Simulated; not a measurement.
# Calculated records

### Convergence of a linear-scaling basis for Ge(100) slab, H on the bottom face, dimerised (48 atoms)

The cell holds 48 atoms: 32 Ge and 16 H. Its edges and angles: a = 16.003 Å, b = 8.002 Å, c = 15.127 Å, α = 90.0°, β = 90.0°, γ = 90.0°. It derives from Ge (diamond-structure). diamond-structure Ge (a = 5.658 A), (100) slab of 4 atomic planes, 4 x 2 surface cells, H on the broken bonds of the bottom face, 10 A of vacuum; top atoms paired into dimers, p(2x2) buckling; displaced by a Gaussian of 0.02 A. Regions: slab, 32 atoms (32 Ge); hydrogen, 16 atoms (16 H). Vacuum lies along c.

| Quantity | Value |
| --- | --- |
| method | Kohn-Sham DFT, PBE, PAW (set soft_2), plane waves (and 1 further level or step) |
| program | unnamed code |
| settings of one run | cutoff 420 eV, 1×2×1 k-mesh, Fermi-Dirac occupations, smearing width 0.05 eV |
| cost | 4 runs, 2 min in all on 4 threads of Intel Xeon 6975P-C (Granite Rapids), shared host (the runs of this entry) |
| notes | The program’s warnings: xc potential rough in thin density. 6 levels are partly filled by over 2 % (on the run’s k-points), and the list of levels jumps by 0.61 eV between +0.04 and +0.64 eV: the Fermi level sits among few, sparse states, as at a band edge, among defect levels or in a metal whose levels bunch into shells on a coarse mesh. The geometry was built by rule, was displaced at random and isn’t relaxed at this level: its force components are 0.63 eV/Å r.m.s. Beside vacuum, support functions can miss their usual error bounds without a warning. The main run has no spin polarisation, so any moments at edges, vacancies or dangling bonds can’t form in it. |
| free energy per atom | -2868.2775 eV/atom |
| r.m.s. force component | 0.6348 eV/Å |
| wall time of the 4 DFT runs | 2 min |

Against plane waves at 420 eV, the forces differ by 1.1 meV/Å (0.17 %) with support functions low. At 48 atoms the run with support functions low takes roughly 2.5 times the time of plane waves (whose run also made extra analyses, so the like-for-like ratio is larger), in 13 SCF cycles against 11.

[Hosts, paths, dates, database ids (printed as entryN), source tags and the programs' standing remarks are cut or masked in the printed files.]
